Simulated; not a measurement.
# Simulated STM of O2 on 2H-MoS2, top site

What would an STM show on O2 on 2H-MoS2, top site at several biases?

Method: plane-wave DFT, PBE-D3(BJ), built-in PAW, in the first sound run; inputs show where later runs differ.

**1. The structure**

The cell holds 29 atoms: 18 S, 9 Mo and 2 O. Cell: a = 9.540 Å, b = 9.540 Å, c = 23.363 Å, α = 90.0°, β = 90.0°, γ = 120.0°. Vacuum lies along c.

**2. Relaxing the slab**

The structure is relaxed first, because levels and dipoles at a surface follow the positions of the outer atoms.

File input.yaml:

```yaml
crystal:
  lattice:
    - [9.54, 0.0, 0.0]
    - [-4.77, 8.2618823521, 0.0]
    - [0.0, 0.0, 23.3625977373]
  atoms:
    - { symbol: S, position: [0.11111111, 0.22222222, 0.3638294035] }
    - { symbol: S, position: [0.11111111, 0.55555556, 0.3638294035] }
    - { symbol: S, position: [0.11111111, 0.88888889, 0.3638294035] }
    - { symbol: S, position: [0.44444444, 0.22222222, 0.3638294035] }
    - { symbol: S, position: [0.44444444, 0.55555556, 0.3638294035] }
    - { symbol: S, position: [0.44444444, 0.88888889, 0.3638294035] }
    - { symbol: S, position: [0.77777778, 0.22222222, 0.3638294035] }
    - { symbol: S, position: [0.77777778, 0.55555556, 0.3638294035] }
    - { symbol: S, position: [0.77777778, 0.88888889, 0.3638294035] }
    - { symbol: Mo, position: [0.0, 0.0, 0.4336546382] }
    - { symbol: Mo, position: [0.0, 0.33333333, 0.4336546382] }
    - { symbol: Mo, position: [0.0, 0.66666667, 0.4336546382] }
    - { symbol: Mo, position: [0.33333333, 0.0, 0.4336546382] }
    - { symbol: Mo, position: [0.33333333, 0.33333333, 0.4336546382] }
    - { symbol: Mo, position: [0.33333333, 0.66666667, 0.4336546382] }
    - { symbol: Mo, position: [0.66666667, 0.0, 0.4336546382] }
    - { symbol: Mo, position: [0.66666667, 0.33333333, 0.4336546382] }
    - { symbol: Mo, position: [0.66666667, 0.66666667, 0.4336546382] }
    - { symbol: S, position: [0.11111111, 0.22222222, 0.5034798728] }
    - { symbol: S, position: [0.11111111, 0.55555556, 0.5034798728] }
    - { symbol: S, position: [0.11111111, 0.88888889, 0.5034798728] }
    - { symbol: S, position: [0.44444444, 0.22222222, 0.5034798728] }
    - { symbol: S, position: [0.44444444, 0.55555556, 0.5034798728] }
    - { symbol: S, position: [0.44444444, 0.88888889, 0.5034798728] }
    - { symbol: S, position: [0.77777778, 0.22222222, 0.5034798728] }
    - { symbol: S, position: [0.77777778, 0.55555556, 0.5034798728] }
    - { symbol: S, position: [0.77777778, 0.88888889, 0.5034798728] }
    - { symbol: O, position: [0.1865149929, 0.2599241631, 0.6361705965], spin: 1.0 }
    - { symbol: O, position: [0.0357072294, 0.1845202813, 0.6361705965] }
magnetization:
  spin_polarized: true
kpoints:
  mp_grid: { grid: [4, 4, 1] }
hamiltonian:
  xc: pbe
  dispersion: d3bj
scf:
  occupations: { method: fermi_dirac, width: 0.05 }
  convergence: { dr2_threshold: 1.0e-08 }
efield:
  axis: 3
  dipole_correction: true
  ramp_position: 0.97
  ramp_width: 0.06
relax:
  f_tol: 0.015
  max_steps: 90
  constraints: [{ sites: [0] }]
output:
  write_potential: true
  write_density: true
  volumetric_format: npy
```

Started as:

```
$ dft run input.yaml --threads 4 --pin off --max-ram 12288MiB --backend cpu --events-out ev --progress --plain --runs-dir out
```

Numbers of over 12 decimals in the logs are rounded to 6 here.

The log of the run:

```text
Engine: dft, aarch64-unknown-linux-gnu
Pseudopotentials: kind: paw
Pseudopotential: S, paw, valence charge 6, recommended cutoff 420 eV (normal), S.paw
Pseudopotential: Mo, paw, valence charge 14, recommended cutoff 420 eV (normal), Mo.paw
Pseudopotential: O, paw, valence charge 6, recommended cutoff 420 eV (normal), O.paw
Functional definition: PBE
  parameter kappa = 0.804
  parameter beta = 0.066725
  exchange = pbe_x(kappa = kappa, mu = beta*pi^2/3)
  correlation = pbe_c(beta = beta)
Crystal: 29 atoms, lattice volume = 1841.402 Å³
Basis set: ecut = 420 eV, 35983 PW (Γ), exchange–correlation on 128×128×320 points (8 copies of the dense FFT grid, shifted against one another)
Bands: 153, of which v1, the nominal top of the filled ones, is band 123 counted from 1 (122 counted from 0)
Symmetry: 2 space group operations
k-points: 7 of 16 (time reversal used)
Non-local potential: S, projectors of the file, l = 0: 2, l = 1: 2, l = 2: 2
Non-local potential: Mo, projectors of the file, l = 0: 3, l = 1: 2, l = 2: 2, l = 3: 1
Non-local potential: O, projectors of the file, l = 0: 2, l = 1: 2, l = 2: 1
PAW form: soft (Blöchl's): semilocal exchange-correlation on the pseudo side does not see the compensation charge
PAW one-centre angular grid: S, 110 points (default); XC on 64 Gauss nodes
PAW one-centre angular grid: Mo, 590 points (default); XC on 64 Gauss nodes
PAW one-centre angular grid: O, 110 points (default); XC on 64 Gauss nodes
Starting moments: Σ|m| = 1 μB on 1 of 29 sites
Initial wavefunctions: pseudopotential atomic-orbital guess
Functional: x = pbe(κ = 0.804, μ = 0.219515), c = pbe(β = 0.066725)
SCF iter   1: F=—  HF=-62016.477115 eV  |F-HF|=—  |Δ(HF+E_count)|=         —  Δρ=2.63e-2 (↑2.63e-2 ↓2.46e-2)  dr2=6.81e1  dr2_m=1.10e0  M=1.979 μB ∫|m|=1.990 μB  β_m=0.31  ethr=3.10e-3  p=0.000 e·Å  D=5.90e-7 V/Å  ΔV_dip=-0.00 eV  dr2_dipole=3.44e-4  V_vac-E_F(+/−)=5.79/5.79 eV  ⟨swp⟩=7.7  Hψ=9614  notcnv=0
Mixer restart at iter 1: flushing history
efield: sawtooth ramp at fractional position 0.9700 (set: `efield.ramp_position`, or a place that a band, a saddle search or an elastic batch's reference lends), width 0.0600; the density the first Hamiltonian is built on has a dipole p = 0.000 e·Å; the dipole correction subtracts the counter field D = 5.90e-7 V/Å, which shifts the + side's vacuum level by -0.00 eV against the − side's; the planar-averaged density in the ramp window peaks in size at 1.8e-6 e/Å³
preconditioner: auto → Resta (q_TF=auto, 1.951 Å⁻¹)  ε∞=2.8  [insulator: Δε(μ)=0.326 eV  Ē_g=8.398 eV  σ=0.050 eV  W_gap=0.90  n_scr=212 (ndim 8)  ℏωp=11.3 eV  f_vac=0.676  D(μ)=0.80/eV (n_scr^D=2)  ε∞_Penn≈2.8  vacuum switching on, ρ_ref=5.1e-3 e/Å³]
spin=Collinear: Resta preconditioning applied to the charge; magnetization (m = ρ↑ − ρ↓) channel mixes plain (no charge-response kernel on spin).
SCF iter   2: F=—  HF=-62004.089716 eV  |F-HF|=—  |Δ(HF+E_count)|=    1.24e1  Δρ=1.11e-2 (↑1.11e-2 ↓9.96e-3)  dr2=9.19e0  dr2_m=6.58e-1  M=2.000 μB ∫|m|=2.018 μB  β_m=0.51  ethr=3.10e-3  p=-0.013 e·Å  D=-1.23e-3 V/Å  ΔV_dip=0.03 eV  dr2_dipole=1.05e-3  V_vac-E_F(+/−)=5.79/5.76 eV  ⟨swp⟩=3.0  Hψ=4510  notcnv=0  defer=274  κ⁻¹=1.0e0(r=1)
density mixer auto → broyden: gapped, with many states about μ (density of states about μ 0.35 of a free-electron gas's, 212 screened modes)
SCF iter   3: F=—  HF=-62003.154085 eV  |F-HF|=—  |Δ(HF+E_count)|=   9.36e-1  Δρ=7.70e-3 (↑7.70e-3 ↓7.19e-3)  dr2=3.01e0  dr2_m=2.44e-1  M=2.000 μB ∫|m|=2.031 μB  β_m=1.00  ethr=3.10e-3  p=0.004 e·Å  D=4.11e-4 V/Å  ΔV_dip=-0.01 eV  dr2_dipole=2.60e-8  V_vac-E_F(+/−)=5.73/5.74 eV  ⟨swp⟩=3.9  Hψ=2951  notcnv=0  defer=90  κ⁻¹=1.7e-2(r=2)
SCF iter   4: F=—  HF=-62002.891302 eV  |F-HF|=—  |Δ(HF+E_count)|=   2.63e-1  Δρ=2.49e-3 (↑2.30e-3 ↓2.49e-3)  dr2=2.76e-1  dr2_m=1.86e-3  M=2.000 μB ∫|m|=2.054 μB  β_m=1.00  ethr=1.22e-3  p=0.009 e·Å  D=8.80e-4 V/Å  ΔV_dip=-0.02 eV  dr2_dipole=2.88e-4  V_vac-E_F(+/−)=5.46/5.48 eV  ⟨swp⟩=3.0  Hψ=3764  notcnv=0  defer=90  κ⁻¹=7.0e-4(r=3)
SCF iter   5: F=—  HF=-62002.974121 eV  |F-HF|=—  |Δ(HF+E_count)|=         —  Δρ=1.40e-3 (↑1.32e-3 ↓1.40e-3)  dr2=9.44e-2  dr2_m=1.34e-3  M=2.000 μB ∫|m|=2.054 μB  β_m=1.00  ethr=1.12e-4  p=0.022 e·Å  D=2.15e-3 V/Å  ΔV_dip=-0.05 eV  dr2_dipole=4.64e-4  V_vac-E_F(+/−)=5.42/5.47 eV  ⟨swp⟩=2.1  Hψ=3852  notcnv=0  defer=246  κ⁻¹=7.0e-4(r=3)
SCF iter   6: F=—  HF=-62002.970836 eV  |F-HF|=—  |Δ(HF+E_count)|=   3.29e-3  Δρ=7.61e-4 (↑7.61e-4 ↓7.28e-4)  dr2=2.55e-2  dr2_m=8.37e-5  M=2.000 μB ∫|m|=2.054 μB  β_m=1.00  ethr=3.84e-5  p=0.015 e·Å  D=1.45e-3 V/Å  ΔV_dip=-0.03 eV  dr2_dipole=2.17e-8  V_vac-E_F(+/−)=5.43/5.47 eV  ⟨swp⟩=2.0  Hψ=3285  notcnv=0  defer=246  κ⁻¹=1.0e-4(r=4)
SCF iter   7: F=—  HF=-62002.968717 eV  |F-HF|=—  |Δ(HF+E_count)|=   2.12e-3  Δρ=3.42e-4 (↑3.14e-4 ↓3.42e-4)  dr2=8.99e-3  dr2_m=1.03e-4  M=2.000 μB ∫|m|=2.055 μB  β_m=1.00  ethr=1.04e-5  p=0.015 e·Å  D=1.45e-3 V/Å  ΔV_dip=-0.03 eV  dr2_dipole=3.99e-6  V_vac-E_F(+/−)=5.43/5.47 eV  ⟨swp⟩=2.0  Hψ=3374  notcnv=0  defer=232  κ⁻¹=7.2e-5(r=5)
SCF iter   8: F=—  HF=-62002.968255 eV  |F-HF|=—  |Δ(HF+E_count)|=   4.63e-4  Δρ=1.42e-4 (↑1.39e-4 ↓1.42e-4)  dr2=1.79e-3  dr2_m=1.54e-5  M=2.000 μB ∫|m|=2.055 μB  β_m=1.00  ethr=3.66e-6  p=0.013 e·Å  D=1.30e-3 V/Å  ΔV_dip=-0.03 eV  dr2_dipole=1.34e-7  V_vac-E_F(+/−)=5.42/5.45 eV  ⟨swp⟩=2.0  Hψ=3283  notcnv=0  defer=254  κ⁻¹=1.5e-5(r=6)
SCF iter   9: F=—  HF=-62002.968405 eV  |F-HF|=—  |Δ(HF+E_count)|=   1.50e-4  Δρ=8.43e-5 (↑8.43e-5 ↓8.13e-5)  dr2=3.51e-4  dr2_m=2.43e-6  M=2.000 μB ∫|m|=2.054 μB  β_m=1.00  ethr=7.30e-7  p=0.013 e·Å  D=1.25e-3 V/Å  ΔV_dip=-0.03 eV  dr2_dipole=3.09e-7  V_vac-E_F(+/−)=5.41/5.44 eV  ⟨swp⟩=2.0  Hψ=3341  notcnv=0  defer=254  κ⁻¹=7.5e-7(r=7)
SCF iter  10: F=—  HF=-62002.968473 eV  |F-HF|=—  |Δ(HF+E_count)|=   6.80e-5  Δρ=5.69e-5 (↑4.79e-5 ↓5.69e-5)  dr2=1.77e-4  dr2_m=4.41e-6  M=2.000 μB ∫|m|=2.054 μB  β_m=1.00  ethr=1.43e-7  p=0.013 e·Å  D=1.28e-3 V/Å  ΔV_dip=-0.03 eV  dr2_dipole=1.91e-6  V_vac-E_F(+/−)=5.41/5.44 eV  ⟨swp⟩=2.0  Hψ=3217  notcnv=0  defer=254  κ⁻¹=7.5e-7(r=8)
SCF iter  11: F=—  HF=-62002.968533 eV  |F-HF|=—  |Δ(HF+E_count)|=   6.00e-5  Δρ=3.82e-5 (↑1.41e-5 ↓3.82e-5)  dr2=5.29e-5  dr2_m=5.49e-6  M=2.000 μB ∫|m|=2.054 μB  β_m=1.00  ethr=7.21e-8  p=0.012 e·Å  D=1.19e-3 V/Å  ΔV_dip=-0.03 eV  dr2_dipole=6.27e-8  V_vac-E_F(+/−)=5.40/5.43 eV  ⟨swp⟩=2.0  Hψ=3308  notcnv=0  defer=254  κ⁻¹=2.6e-6(r=8)
[...]
SCF 6 converged in 9 iterations: F = -62003.856968 eV  dr2 = 2.93e-9
relax step   6: F+E_penalty+E_count = -62003.85696837 eV  Δ(F+E_penalty+E_count) = -3.204e-5 eV  max|allowed force component| = 3.209e-3 eV/Å  Δτ_max = 0.0127 Å  (9 SCF iters, accepted)
NSCF: frozen V_eff on 7 k-points
the band table was solved once a step of the walk had ended and its energy, with any forces and stress, was formed, with the checks that follow a solve (10603 applications of the Hamiltonian). They found nothing against the state; the energy, forces and stress were not computed again (output.eigenvalues in the input reference)
WARN: The output density's exchange-correlation potential varies sharply where the density is thin. Do not read a vacuum level from v_tot or v_xc, or from such a field of the output density. On a cell that repeats whose density bears no net charge and no dipole along the vacuum's axis use v_es (v_loc + v_h of the components); under efield.dipole_correction with no amplitude use v_es + v_field, which holds any externa [...]
SCF converged after 9 iterations
Stability not checked: this state was not tested for a lower state beside it, because the mixer in use, unlike msr1, does not test its closes by its own steps (another_mixer; see scf.mixing.algorithm and scf.lower_state_search)
Magnetization: 2.0000 μB (124.0000 up, 122.0000 down)
Absolute magnetization: 2.0516 μB (∫|ρ↑−ρ↓|, with the PAW one-centre terms)
Spin contamination: 0.0046 ħ² per cell (⟨S²⟩ above its minimum at these occupations)
Per-site moments (μB) at R_I (Å): [(-4.704096934096147e-5, 0.993880), (2.28799990381436e-5, 0.993275), (2.2879999038106544e-5, 0.993275), (2.6367139098085477e-5, 0.993267), (2.636713909803024e-5, 0.993267), (1.8922517402142349e-6, 0.993462), (1.8004829355565075e-5, 0.993250), (2.015333031800457e-5, 0.993425), (1.8004829355475767e-5, 0.993250), (9.610410345784812e-5, 0.992490), (9.610410345796102e-5, 0.992490), (-1.54 [...]
Free energy (F): -62003.856968 eV
Harris-Foulkes:  -62003.856968 eV  (|F-HF|=2.84e-9)
Internal energy: -62003.856965 eV  (E = F + TS)
E sigma→0 (E₀):  -62003.856966 eV
Entropy (-TS):   -0.000004 eV (-0.000 meV/atom)
Fermi energy:    -0.976114 eV
Dipole field:    D = 0.000579 V/Å  (p = 0.005895 e·Å, saw-weighted, corrected)
Work function:   Φ+ = 5.3072 eV   Φ− = 5.3208 eV
Levels:          The Fermi level and band energies are counted from a zero that moves with the ramp; work functions are not
--- Per-component energies (eV) ---
  E_band       = -4311.822269
  E_kinetic    = 6239.468728
  E_local      = -180876.575267  (includes V_loc(G=0)·N_el)
  E_nonlocal   = 1889.725577
  E_hartree    = 86854.273111
  E_xc         = -3546.962194
  E_vxc        = -3823.318809  (∫ρ·V_xc dr)
  E_paw        = -39928.395840  (= ΣΔE_a)
  E_vpaw       = -1449.873839  (= ΣTr[D̂ρ^β])
  E_aug_tail   = 0.005082  (compensation charges beyond the density's cutoff)
  E_efield     = 0.000002  (sawtooth field / dipole correction)
  E_vefield    = 0.196051  (∫n·V_field dr)
  E_ewald      = 67373.188325
  E_disp       = -8.584488  (pairwise vdW)
  E_smearing   = -0.000004  (= −TS)
  E_closure    = -0.000000  (closes the sum)
  Σ components = -62003.856968   (vs F -62003.856968, Δ=0.00e0)
--- Forces (eV/Å), atoms counted from 1 ---
  atom   1  S     -0.00004810    -0.00002777     0.00668252
  atom   2  S      0.00014884    -0.00033435    -0.00024710
  atom   3  S     -0.00021513     0.00029608    -0.00024710
  atom   4  S     -0.00035210     0.00005112    -0.00020969
  atom   5  S     -0.00013178    -0.00033048    -0.00020969
  atom   6  S     -0.00002344    -0.00001353     0.00020139
  atom   7  S      0.00038334     0.00006042    -0.00029042
  atom   8  S      0.00000630     0.00000364    -0.00009008
  atom   9  S      0.00024399     0.00030177    -0.00029042
  atom  10  Mo     0.00000435     0.00122971    -0.00029193
  atom  11  Mo     0.00106713    -0.00061108    -0.00029193
  atom  12  Mo     0.00046547     0.00026874     0.00011645
  atom  13  Mo    -0.00011408     0.00005039    -0.00006969
  atom  14  Mo    -0.00104476    -0.00060319    -0.00032962
  atom  15  Mo    -0.00001340    -0.00012399    -0.00006969
  atom  16  Mo     0.00013126     0.00007579    -0.00001464
  atom  17  Mo    -0.00001896    -0.00054713    -0.00000623
  atom  18  Mo    -0.00048331     0.00025715    -0.00000623
  atom  19  S      0.00001524     0.00000880    -0.00207134
  atom  20  S     -0.00006784     0.00011264    -0.00018863
  atom  21  S      0.00006363    -0.00011507    -0.00018863
  atom  22  S      0.00015287    -0.00006898    -0.00013533
  atom  23  S      0.00001670     0.00016689    -0.00013533
  atom  24  S     -0.00002201    -0.00001271    -0.00081553
  atom  25  S     -0.00016091    -0.00004977    -0.00024188
  atom  26  S      0.00000628     0.00000363    -0.00054064
  atom  27  S     -0.00012355    -0.00011447    -0.00024188
  atom  28  O     -0.00306852    -0.00177161     0.00041470
  atom  29  O      0.00320941     0.00185295    -0.00018001
  max |Σ_I F_I| component: 2.70e-5 eV/Å
--- Band table (eV; the first three rows and the last of 14) ---
  k-point 0 ↑: bands = [... 119 lower, -2.5560, -2.5440, -1.6182, -1.6179, -1.5905, 0.0645, 0.0645, 0.6221, ... 26 higher]
  k-point 1 ↑: bands = [... 119 lower, -2.3455, -2.3139, -1.8116, -1.8113, -1.6430, 0.3104, 0.3107, 0.4568, ... 26 higher]
  k-point 2 ↑: bands = [... 119 lower, -2.1003, -2.0992, -2.0985, -1.8806, -1.8785, 0.3513, 0.3524, 0.6199, ... 26 higher]
  k-point 6 ↓: bands = [... 119 lower, -2.0990, -1.8807, -1.8780, -0.3057, -0.2894, 0.3504, 0.3538, 0.6200, ... 26 higher]
--- Relaxed structure (6 steps of the walk, 6 accepted, 0 SCFs on fresh bases) ---
  F+E_penalty+E_count = -62003.85696837 eV   max|allowed force component| = 3.209e-3 eV/Å
  atoms:
    - { symbol: S, position: [0.111111, 0.222222, 0.363829] }
    - { symbol: S, position: [0.111155, 0.555673, 0.363942] }
    - { symbol: S, position: [0.111155, 0.888815, 0.363942] }
    - { symbol: S, position: [0.444523, 0.222181, 0.363941] }
    - { symbol: S, position: [0.444523, 0.555676, 0.363941] }
    - { symbol: S, position: [0.444453, 0.888893, 0.363985] }
    - { symbol: S, position: [0.777655, 0.222174, 0.363942] }
    - { symbol: S, position: [0.777773, 0.555553, 0.363990] }
    - { symbol: S, position: [0.777655, 0.888815, 0.363942] }
    - { symbol: Mo, position: [-3.6108309406075556e-5, -5.876048585613623e-5, 0.430590] }
    - { symbol: Mo, position: [-3.6108309406091e-5, 0.333356, 0.430590] }
    - { symbol: Mo, position: [3.624695208481743e-6, 0.666668, 0.430698] }
    - { symbol: Mo, position: [0.333330, 1.7277574484005913e-5, 0.430692] }
    - { symbol: Mo, position: [0.333396, 0.333365, 0.430590] }
    - { symbol: Mo, position: [0.333330, 0.666646, 0.430692] }
    - { symbol: Mo, position: [0.666692, 1.2500959588737737e-5, 0.430697] }
    - { symbol: Mo, position: [0.666659, 0.333319, 0.430701] }
    - { symbol: Mo, position: [0.666659, 0.666674, 0.430701] }
    - { symbol: S, position: [0.111112, 0.222223, 0.497127] }
    - { symbol: S, position: [0.111071, 0.555435, 0.497401] }
    - { symbol: S, position: [0.111071, 0.888969, 0.497401] }
    - { symbol: S, position: [0.444361, 0.222265, 0.497410] }
    - { symbol: S, position: [0.444361, 0.555430, 0.497410] }
    - { symbol: S, position: [0.444446, 0.888890, 0.497417] }
    - { symbol: S, position: [0.777895, 0.222260, 0.497411] }
    - { symbol: S, position: [0.777773, 0.555553, 0.497426] }
    - { symbol: S, position: [0.777895, 0.888969, 0.497411] }
    - { symbol: O, position: [0.184488, 0.258911, 0.644394] }
    - { symbol: O, position: [0.037103, 0.185218, 0.645552] }
```

Elapsed: 14 min, on 4 threads of Arm Neoverse V2, shared host; peak memory 6.2 GiB.

Relaxation path:

| step | energy less that of the first step (eV) | largest force component (eV/Å) |
| --- | --- | --- |
| 1 | 0.0000 | 1.5356 |
| 2 | -0.6234 | 0.8208 |
| 3 | -0.8795 | 0.3365 |
| 4 | -0.8872 | 0.2491 |
| 5 | -0.8884 | 0.0162 |
| 6 | -0.8884 | 0.0032 |

The run keeps the 2 symmetry operations that it works with, so distortions that break them were not tested.

The atoms that moved most (Å):

| atom | dx | dy | dz | length |
| --- | --- | --- | --- | --- |
| O29 | 0.010 | 0.006 | 0.219 | 0.219 |
| O28 | -0.015 | -0.008 | 0.192 | 0.193 |
| S19 | 0.000 | 0.000 | -0.148 | 0.148 |
| S20 | 0.000 | -0.001 | -0.142 | 0.142 |
| S21 | -0.001 | 0.001 | -0.142 | 0.142 |
| S23 | 0.000 | -0.001 | -0.142 | 0.142 |
| S22 | -0.001 | 0.000 | -0.142 | 0.142 |
| S27 | 0.001 | 0.001 | -0.142 | 0.142 |

This step gave:

```
total moment            : 2.000 μB
dipole along the normal : 0.005895 e·Å
```

Site moment by element, in μB:

| element | atoms | mean | spread (r.m.s.) | least | largest |
| --- | --- | --- | --- | --- | --- |
| S | 18 | 0.000 | 0.000 | 0.000 | 0.000 |
| Mo | 9 | 0.000 | 0.000 | 0.000 | 0.000 |
| O | 2 | 0.556 | 0.000 | 0.556 | 0.556 |

The atoms farthest from the mean of their element:

| atom | x, y, z (Å) | site moment (μB) |
| --- | --- | --- |
| Mo14 | 1.59, 2.75, 10.06 | 0.000 |
| S19 | 0.00, 1.84, 11.61 | 0.000 |
| S25 | 6.36, 1.84, 11.62 | 0.000 |
| S27 | 3.18, 7.34, 11.62 | 0.000 |
| Mo16 | 6.36, 0.00, 10.06 | 0.000 |
| Mo12 | -3.18, 5.51, 10.06 | 0.000 |
| O28 | 0.53, 2.14, 15.05 | 0.556 |
| O29 | -0.53, 1.53, 15.08 | 0.556 |

The relaxation took 6 steps and lowered the energy by 0.89 eV; the largest force on the free atoms ends at 0.0032 eV/Å.

The gap is 1.28 eV.

[end of part 1 of 3]

[Logs are printed without paths, hosts, clocks, repeated set-up lines and the standing remarks that a program may print on its own settings, such as how far it seeks lower states.]

[Hosts, paths, dates, database ids (printed as entryN), source tags and the programs' standing remarks are cut or masked in the printed files.]
